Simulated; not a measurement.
Records of electronic-structure calculations.

```xyz
6
Lattice="3.597 0.000 0.000 -1.798 3.115 0.000 0.000 0.000 13.427" Properties=species:S:1:pos:R:3 pbc="T T T" subject="A hypothetical structure for HfTe2MoS2" method="DFT, r2SCAN, plane-wave PAW, files of the set soft_1, scalar-relativistic, no spin, cell and ions relaxed at zero pressure; PAW set soft_1" program="unnamed code" settings="cutoff 500 eV, 8×8×2 k-mesh, Fermi-Dirac occupations, smearing width 0.05 eV, PAW set soft 1" cost="1 run, 33 s in all on 4 threads of Arm Neoverse V2, shared host (the runs of this entry)" notes="Spin-orbit coupling is left out, which can matter for elements this heavy. The runs have no spin, and magnetism wasn’t tested." space_group_relaxed="P-3m1" conventional_cell="a = 3.597, b = 3.597, c = 13.427 Å; α = 90.0°, β = 90.0°, γ = 120.0°" volume_per_atom="25.07 Å³ (guess 27.16)"
Hf    0.000    0.000    0.000
Te    1.798    1.038    8.510
Te    0.000    2.077    4.917
Mo    0.000    0.000    6.713
S     1.798    1.038    1.463
S     0.000    2.077   11.964
```

[Logs are printed without paths, hosts, clocks, repeated set-up lines and the standing remarks that a program may print on its own settings, such as how far it seeks lower states.]

[Hosts, paths, dates, database ids (printed as entryN), source tags and the programs' standing remarks are cut or masked in the printed files.]
